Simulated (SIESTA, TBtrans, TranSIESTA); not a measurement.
# Transport through 2 layers of 2H-MoS2 between Mg(111) leads, the lead typed as fcc, part 5 of 5

A study of how the conductance of 2 layers of 2H-MoS2 between Mg(111) leads, the lead typed as fcc changes with the level of theory. The current runs along the third cell vector; the first and last atoms are layers of the leads.

SIESTA 5.4.2, TranSIESTA 5.4.2 and TBtrans 5.4.2; PBE, numerical atomic orbitals (DZP), PseudoDojo norm-conserving files converted to PSML; other levels are named step by step (the session's first sound run).

So far, conductance (G₀): step 4 (T(E) at 0 V, case PBE, DZP) 0.0242; step 6 (T(E) at 0 V, case basis TZP) 0.0216; step 8 (transmission at zero bias, case basis TZP, energy shift 0.002 Ry) 0.0250; step 10 (T(E) at 0 V, case basis SZP) 0.0232; step 12 (transmission at zero bias, case periodic cell) 0.0196.

## (15) Self-consistent junction, 0 V, case mesh cutoff 40 Ry

This step: PBE, numerical atomic orbitals (DZP), PseudoDojo norm-conserving files converted to PSML; open system by non-equilibrium Green functions (TranSIESTA 5.4.2).

System of this step: 2 layers of 2H-MoS2 between Mg(111) leads, the lead typed as fcc. The cell holds 19 atoms: 13 Mg, 4 S and 2 Mo. Its edges and angles: a = 3.196 Å, b = 3.196 Å, c = 46.155 Å, α = 90.0°, β = 90.0°, γ = 60.0°. Regions: left electrode layer, 3 atoms (3 Mg); scattering region, 13 atoms (7 Mg, 4 S and 2 Mo); right electrode layer, 3 atoms (3 Mg). The structure's axis is c.

Changed here: mesh cutoff 40 Ry. The electrode was run again at this level first.

File DEV.fdf:

```
SystemLabel DEV
NumberOfAtoms 19
NumberOfSpecies 3
%block ChemicalSpeciesLabel
  1 12 Mg
  2 16 S
  3 42 Mo
%endblock ChemicalSpeciesLabel
LatticeConstant 1.0 Ang
%block LatticeVectors
  3.196123 0.000000 0.000000
  1.598061 2.767923 0.000000
  0.000000 0.000000 46.155479
%endblock LatticeVectors
AtomicCoordinatesFormat Ang
%block AtomicCoordinatesAndAtomicSpecies
  0.000000 0.000000 1.304812 1
  1.598061 0.922641 3.914435 1
  3.196123 1.845282 6.524058 1
  0.000000 0.000000 9.133681 1
  1.598061 0.922641 11.743304 1
  3.196123 1.845282 14.352928 1
  0.000000 0.000000 17.152928 2
  1.598061 0.922641 18.712928 3
  0.000000 0.000000 20.272928 2
  1.598061 0.922641 23.272928 2
  0.000000 0.000000 24.832928 3
  1.598061 0.922641 26.392928 2
  3.196123 1.845282 29.192928 1
  0.000000 0.000000 31.802551 1
  1.598061 0.922641 34.412174 1
  3.196123 1.845282 37.021797 1
  0.000000 0.000000 39.631421 1
  1.598061 0.922641 42.241044 1
  3.196123 1.845282 44.850667 1
%endblock AtomicCoordinatesAndAtomicSpecies
XC.Functional GGA
XC.Authors PBE
PAO.BasisSize DZP
PAO.EnergyShift 0.01 Ry
PAO.SplitNorm 0.15
Mesh.Cutoff 40 Ry
ElectronicTemperature 300 K
Spin non-polarized
MaxSCFIterations 60
SCF.MustConverge true
SCF.DM.Tolerance 0.002
SCF.H.Tolerance 0.03 eV
TS.SCF.DM.Tolerance 0.0001
TS.SCF.H.Tolerance 2.205e-04 Ry
SCF.Mixer.Method Pulay
SCF.Mixer.Weight 0.05
SCF.Mixer.History 10
WriteMullikenPop 1
%block kgrid.MonkhorstPack
  8 0 0 0.0
  0 8 0 0.0
  0 0 2 0.0
%endblock kgrid.MonkhorstPack
%block TS.Elecs
  Left
  Right
%endblock TS.Elecs
%block TS.Elec.Left
  HS ELEC.TSHS
  DM-init bulk
  chemical-potential Left
  semi-inf-direction -A3
  electrode-position 1
  bulk true
  Eta 0.0001 eV
  Out-of-core true
  tbt.Out-of-core false
%endblock TS.Elec.Left
%block TS.Elec.Right
  HS ELEC.TSHS
  DM-init bulk
  chemical-potential Right
  semi-inf-direction +A3
  electrode-position end -1
  bulk true
  Eta 0.0001 eV
  Out-of-core true
  tbt.Out-of-core false
%endblock TS.Elec.Right
%block TS.ChemPots
  Left
  Right
%endblock TS.ChemPots
%block TS.ChemPot.Left
  mu V/2
  contour.eq
    begin
      C-Left
      T-Left
    end
%endblock TS.ChemPot.Left
%block TS.Contour.C-Left
  part circle
  from -100.0 eV + V/2 to -10 kT + V/2
  points 40
  method g-legendre
%endblock TS.Contour.C-Left
%block TS.Contour.T-Left
  part tail
  from prev to inf
  points 10
  method g-fermi
%endblock TS.Contour.T-Left
%block TS.ChemPot.Right
  mu -V/2
  contour.eq
    begin
      C-Right
      T-Right
    end
%endblock TS.ChemPot.Right
%block TS.Contour.C-Right
  part circle
  from -100.0 eV - V/2 to -10 kT - V/2
  points 40
  method g-legendre
%endblock TS.Contour.C-Right
%block TS.Contour.T-Right
  part tail
  from prev to inf
  points 10
  method g-fermi
%endblock TS.Contour.T-Right
TS.Elecs.Neglect.Principal true
TS.Contours.Eq.Pole 2.5 eV
%block TS.Contours.nEq
  neq
%endblock TS.Contours.nEq
%block TS.Contour.nEq.neq
  part line
  from -|V|/2 - 5 kT to |V|/2 + 5 kT
  delta 0.02 eV
  method mid-rule
%endblock TS.Contour.nEq.neq
Diag.ParallelOverK true
SaveElectrostaticPotential true
DM.UseSaveDM true
SolutionMethod transiesta
TS.Voltage 0 eV
TS.SCF.dQ.Converge false
TS.Contours.nEq.Eta 0.005 eV
```

Command:

```
> OMP_NUM_THREADS=1 mpirun -n 4 siesta DEV.fdf > dzp.v0.scf0.out
```

Log:

```text
[set-up: chosen lines alone; mixer, timer, moment and ruler lines and repeats of a warning are left out throughout]
                           *  WELCOME TO SIESTA  *
reinit: Reading from file DEV.fdf
reinit: System Label: DEV
Semicore shell(s) with  8 electrons included in the valence for Mg
Semicore shell(s) with  8 electrons included in the valence for Mo
# WARNING: This information might be incomplete!
siesta: System type = bulk
initatomlists: Number of atoms, orbitals, and projectors:     19   207   212
redata: Spin configuration                          = none
redata: Mesh Cutoff                                 =    40.0000 Ry
redata: Max. number of SCF Iter                     =       60
Total number of electrons:   182.000000
siesta: k-grid: Number of k-points = 77
Electrode: Left has very few k-points in the semi-infinite direction, at least 20 is recommended.
ts: Voltage                                         =    0.0000 Volts
ts: Electronic temperature                          =  300.000000 K
ts: Solution method                                 =    BTD
ts:           >> Electrodes <<
ts: >> Left
ts:   Semi-infinite direction for electrode         = negative wrt. E3
ts:   Chemical shift                                =    0.000000 eV
ts:   Electronic temperature                        =  300.000000 K
ts:   Bulk H, S in electrode region                 =    T
ts: >> Right
ts:   Semi-infinite direction for electrode         = positive wrt. E3
ts:   Chemical shift                                =    0.000000 eV
ts:   Electronic temperature                        =  300.000000 K
ts:   Bulk H, S in electrode region                 =    T
ts:            >> Residual contour <<
ts:    Number of poles                              =   16
ts:          >> Equilibrium contour <<
 Left principal cell is perfect!
 Right principal cell is perfect!
Attempting to read DM, EDM from TSDE file... Failed...
Attempting to read DM from file... Failed...
transiesta: Initialization run using siesta
InitMesh: MESH = 12 x 12 x 180 = 25920
InitMesh: Mesh cutoff (required, used) =    40.000    42.034 Ry
[...]
iscf     Eharris(eV)        E_KS(eV)     FreeEng(eV)     dDmax    Ef(eV) dHmax(eV)
   scf:    1   -25830.795369   -25984.917944   -25984.932612  0.781931 -2.785277122.872084
   scf:    2   -17621.150374   -23424.704388   -23424.734314  1.202282 -5.357921981.611451
   scf:    3   -25680.910717   -26023.245781   -26023.254869  1.107038 -2.755941 73.244634
   scf:    4   -26040.892233   -26032.798784   -26032.807646  0.076673 -2.898591 56.259548
   scf:    5   -26033.960195   -26039.193181   -26039.204936  0.135514 -3.060834 28.922707
   scf:    6   -25988.957492   -26029.891488   -26029.921832  0.238686 -3.204784 75.185595
   scf:    7   -26034.532390   -26045.987300   -26045.997796  0.269977 -3.081919 21.337771
   scf:    8   -26040.738457   -26043.823779   -26043.833878  0.029020 -3.060409 38.096266
   scf:    9   -26049.425777   -26047.584631   -26047.595607  0.052707 -3.190421 14.458376
   scf:   10   -26048.364315   -26048.245677   -26048.257711  0.045795 -3.318809  2.730543
   scf:   11   -26038.754334   -26045.082966   -26045.105824  0.112643 -3.398638 31.930960
   scf:   12   -26049.357258   -26047.887332   -26047.902842  0.089190 -3.365318 10.640124
   scf:   13   -26027.060155   -26040.009687   -26040.035761  0.145268 -3.490769 52.652220
   scf:   14   -26050.756215   -26046.894554   -26046.913734  0.099101 -3.454452 21.813265
   scf:   15   -26033.338776   -26041.222988   -26041.246351  0.112007 -3.531399 47.814489
   scf:   16   -26048.903943   -26045.576975   -26045.597907  0.065930 -3.492301 29.904635
   scf:   17   -26048.431346   -26048.338699   -26048.351098  0.145531 -3.467959  1.663707
   scf:   18   -26047.781997   -26048.168594   -26048.179875  0.019402 -3.500858  8.592503
   scf:   19   -26047.967055   -26048.074546   -26048.085544  0.007172 -3.520297 10.081339
   scf:   20   -26048.240192   -26048.162125   -26048.173276  0.004830 -3.536619  8.374615
   scf:   21   -26048.444454   -26048.344497   -26048.356291  0.010836 -3.556825  3.114861
   scf:   22   -26048.244164   -26048.348161   -26048.360897  0.013589 -3.578396  3.045190
   scf:   23   -26048.383683   -26048.370090   -26048.382491  0.003718 -3.577094  1.339802
   scf:   24   -26048.377003   -26048.375368   -26048.387571  0.002466 -3.576577  0.205459
[... further lines left out ...]
ts-q:   121.760    29.786     0.224    29.786     0.229 -0.119E-02
ts-scf:    8   -28628.308651   -28628.293595   -28628.293595  0.000914 -3.579992  0.198894
ts-q:   121.762    29.786     0.221    29.786     0.226 -0.632E-02
ts-scf:    9   -28628.209712   -28628.253488   -28628.253488  0.001977 -3.579992  0.482450
ts-q:   121.762    29.786     0.230    29.786     0.231  0.782E-02
ts-scf:   10   -28628.658353   -28628.453528   -28628.453528  0.003194 -3.579992  0.616948
ts-q:   121.760    29.786     0.219    29.786     0.228 -0.780E-02
ts-scf:   11   -28628.200919   -28628.334179   -28628.334179  0.006052 -3.579992  0.246969
ts-q:   121.762    29.786     0.220    29.786     0.228 -0.411E-02
ts-scf:   12   -28628.420248   -28628.376639   -28628.376639  0.001119 -3.579992  0.101518
ts-q:   121.762    29.786     0.220    29.786     0.228 -0.480E-02
ts-scf:   13   -28628.377374   -28628.377207   -28628.377207  0.000413 -3.579992  0.068119
ts-q:   121.762    29.786     0.220    29.786     0.228 -0.379E-02
ts-scf:   14   -28628.399346   -28628.388017   -28628.388017  0.000407 -3.579992  0.011125
ts-q:   121.762    29.786     0.220    29.786     0.229 -0.382E-02
ts-scf:   15   -28628.389332   -28628.388682   -28628.388682  0.000116 -3.579992  0.011697
ts-q:   121.762    29.786     0.220    29.786     0.228 -0.381E-02
ts-scf:   16   -28628.386052   -28628.387365   -28628.387365  0.000115 -3.579992  0.012815
ts-q:   121.761    29.786     0.221    29.786     0.228 -0.384E-02
ts-scf:   17   -28628.387411   -28628.387397   -28628.387397  0.000091 -3.579992  0.011105
ts-q:   121.761    29.786     0.221    29.786     0.228 -0.367E-02
ts-scf:   18   -28628.392294   -28628.389798   -28628.389798  0.000107 -3.579992  0.003355
ts-q:   121.761    29.786     0.221    29.786     0.228 -0.367E-02
ts-scf:   19   -28628.389134   -28628.389465   -28628.389465  0.000036 -3.579992  0.001449
SCF Convergence by DM+H criterion
max |DM_out - DM_in|         :     0.0000362700
max |H_out - H_in|      (eV) :     0.0014488061
     Q(TS) - Q(dev)          :    -0.0036662379
SCF cycle converged after 19 iterations
[...]
siesta: E_KS(eV) =           -26047.9448
[...]
Max    2.740663    constrained
[...]
Max    2.071497    constrained
[...]
transiesta: Charge distribution, target =    182.00000
Total charge                  [Q]  :    181.99633
Device                        [D]  :    121.76134
Left                          [E1] :    29.78569
Left                 / device [C1] :     0.22084
Right                         [E2] :    29.78569
Right                / device [C2] :     0.22846
Other                         [O]  :      0.21431
Excess charge                [dQ]  : -3.66624E-03
[...]
siesta: Final energy (eV):
siesta:  Band Struct. =   -6998.442257
siesta:       Kinetic =   13577.182979
siesta:       Hartree =    9721.738245
siesta:         Edftu =       0.000000
siesta:       Eso     =       0.000000
siesta:    Ext. field =       0.000000
siesta:         Exch. =   -3483.974543
siesta:         Corr. =    -237.351793
siesta:     Bulk bias =       0.000000
siesta:   Exch.-corr. =   -3721.326336
siesta:  Ion-electron =  -35447.160418
siesta:       Ion-ion =  -10178.379254
siesta:       Ekinion =       0.000000
siesta: D3 dispersion =       0.000000
siesta:         Total =  -26047.944784
ts:         E-dN  =       0.000000
ts:     Band Stru =   -4276.331679
ts:       Kinetic =    8066.571734
ts:      Ion-elec =  -32516.993854
ts:         Total =  -28628.389465
siesta:         Fermi =      -3.579992
siesta: Atomic forces (eV/Ang):
siesta:      1   -0.000647   -0.000373   -2.740617
siesta:      2   -0.000898   -0.000572   -0.599635
siesta:      3   -0.000606   -0.000302    0.243054
siesta:      4    0.001630    0.000943   -0.945068
siesta:      5    0.001055    0.000554    0.985253
siesta:      6   -0.000137    0.000003    1.205423
siesta:      7    0.002932    0.001693   -0.694835
siesta:      8   -0.005177   -0.002992    0.309276
siesta:      9    0.002641    0.001526    0.259504
siesta:     10   -0.002692   -0.001560   -0.247227
siesta:     11    0.005234    0.003032    0.048735
siesta:     12   -0.002935   -0.001700    0.653485
siesta:     13    0.001634    0.001006    2.071497
siesta:     14   -0.000468   -0.000270   -1.106883
siesta:     15   -0.001219   -0.000761   -0.980817
siesta:     16   -0.001337   -0.000719    1.003448
siesta:     17    0.000729    0.000422   -0.307246
siesta:     18    0.001161    0.000613    0.614472
siesta:     19    0.000509    0.000363    2.740663
siesta: ----------------------------------------
siesta:    Tot    0.001408    0.000905    2.512483
[...]
WARNING: BASIS_ENTHALPY and BASIS_HARRIS_ENTHALPY files are deprecated. They will be removed in future releases.
[...]
Mulliken Atomic Populations:
Atom #   charge [q] valence [e]  Species
     1     0.000000   10.000000  Mg
     2     0.000187    9.999813  Mg
     3    -0.003451   10.003451  Mg
     4    -0.008437   10.008437  Mg
     5     0.021204    9.978796  Mg
     6    -0.044471   10.044471  Mg
     7     0.102721    5.897279  S
     8    -0.145346   14.145346  Mo
     9     0.078597    5.921403  S
    10     0.082659    5.917341  S
    11    -0.147720   14.147720  Mo
    12     0.101451    5.898549  S
    13    -0.051191   10.051191  Mg
    14     0.024591    9.975409  Mg
    15     0.004650    9.995350  Mg
    16    -0.004704   10.004704  Mg
    17    -0.007387   10.007387  Mg
    18     0.000313    9.999687  Mg
    19    -0.000000   10.000000  Mg
--------------------
 Total     0.003666
[...]
Job completed
Job completed
```

The job ended after 52 s (4 MPI ranks of Arm Neoverse V1, shared host; peak memory 0.7 GiB).

The run finished; it serves as a test, and its numbers are not taken as the result.

The two runs compared:

```csv
quantity,this run,sound run,difference
excess charge of the open region (e),-0.00367,3.280e-4,-0.00400
```

## (16) Transmission at zero bias, case mesh cutoff 40 Ry

This step: PBE, numerical atomic orbitals (DZP), PseudoDojo norm-conserving files converted to PSML; open system by non-equilibrium Green functions (TBtrans 5.4.2).

File TBT.fdf:

```
TS.Voltage 0 eV
%block TBT.k
  16 0 0 0.0
  0 16 0 0.0
  0 0 1 0.0
%endblock TBT.k
%block TBT.Contour.line
  from -1.02 eV to 1.02 eV
  delta 0.04 eV
  method mid-rule
%endblock TBT.Contour.line
TBT.T.Bulk true
TBT.DOS.Gf true
TBT.T.Eig 0
TBT.Elecs.Eta 0.0001 eV
%include DEV.fdf
```

Command:

```
> OMP_NUM_THREADS=1 mpirun -n 4 tbtrans TBT.fdf > dzp.v0.tbt0.out
```

Log:

```text
[set-up: chosen lines alone; mixer, timer, moment and ruler lines and repeats of a warning are left out throughout]
                           *  WELCOME TO TBtrans  *
reinit: Reading from file TBT.fdf
reinit: System Label: DEV
tbt: Number of transport k-points = 130
tbt: Electronic temperature (reference)             =  300.0000 K
tbt: No applied bias
tbt:           >> Electrodes <<
tbt: >> Left
tbt:   Chemical shift                               =    0.000000 eV
tbt:   Electronic temperature                       =  300.000000 K
tbt:   Electrode self-energy imaginary Eta          =  0.1000E-03 eV
tbt: >> Right
tbt:   Chemical shift                               =    0.000000 eV
tbt:   Electronic temperature                       =  300.000000 K
tbt:   Electrode self-energy imaginary Eta          =  0.1000E-03 eV
ts:              >> TBtrans contour <<
 Left principal cell is perfect!
 Right principal cell is perfect!
Region (13): [A]-device
  [ 4 -- 16 ]
  [ 1 -- 3 ]
  [ 4 -- 5 ]
  [ 17 -- 19 ]
  [ 15 -- 16 ]
Region (6): [TRI] device region
tbt: [memory] sum of electrode and sparse: 2.338 MB
tbt: Estimated file size of DEV.TBT.nc: 5.319 MB
[...]
Currents (ensure entire Fermi function window):
Left -> Right, V [V] / I [A]:  0.00000     V /  0.00000     A
Left -> Right, V [V] / P [W]:  0.00000     V /  0.00000     W
```

It took 11 s on 4 MPI ranks; peak memory 0.2 GiB.

The run finished; it serves as a test, and its numbers are not taken as the result.

Side by side:

```csv
quantity,this run,sound run,difference
transmission at the Fermi level,0.027826,0.022493,0.00533
open channels of the lead,1.1168,1.1164,3.2e-4
conductance (G₀),0.028610,0.024164,0.00445
conductance per area (S/m²),2.506e13,2.116e13,3.9e12
thermopower (μV/K),-42.157,-57.868,15.7
```

One result that differs is the thermopower, -42.2 μV/K against -57.9 μV/K.

## (17) Summary of results

| Item | Value |
| --- | --- |
| conductance, PBE, DZP | 0.0242 G₀ |
| conductance, basis TZP | 0.0216 G₀ |
| conductance, basis TZP, energy shift 0.002 Ry | 0.0250 G₀ |
| conductance, basis SZP | 0.0232 G₀ |
| conductance, periodic cell | 0.0196 G₀ |

**Reading.** The conductance is 0.0242 G0 by PBE, DZP and spans 0.0196 (periodic cell) to 0.0250 G0 (basis TZP, energy shift 0.002 Ry) over the 5 levels of the ladder counted here; side tests aren't counted. So the choice matters moderately. In the case PBE, DZP the junction passes 2.2 % of what the lead's channels allow. Among rungs that give a conductance the cost spans 3.2 to 13 core-minutes on shared hosts, where costs within about 30 % count as alike and the number of cycles enters too; among the ladder's rungs the cheapest within 10 % of the conductance by PBE, DZP is basis SZP, a match at the Fermi level that need not hold over the whole curve. The geometry stands as built, unrelaxed; at zero bias the first case bears forces up to 0.65 eV/Å on atoms away from the electrode layers. The transverse mesh and the energy step were not refined, so the conductance is not shown to be converged. TranSIESTA warns that the electrodes have fewer than the 20 k-points along the current that it recommends. The lead is a hypothetical phase: fcc is not the stable structure of Mg; it was chosen to match the sheet's lattice. The spacings between layers are typed values. The barrier is strained to the lead's lattice, with one termination and registry; semilocal functionals give it too small a gap. Of the session's 19 records, 4 are not shown: repeated electrode runs and relaxations, cycles of the same form as earlier ones, some side tests of settings, or summaries that rest on unsound runs.

[Logs are printed without paths, hosts, clocks, repeated set-up lines and the standing remarks that a program may print on its own settings, such as how far it seeks lower states.]

[Hosts, paths, dates, database ids (printed as entryN), source tags and the programs' standing remarks are cut or masked in the printed files.]

[The hand estimate by Mott's formula is printed only where it lies within 25 % of the full integral.]
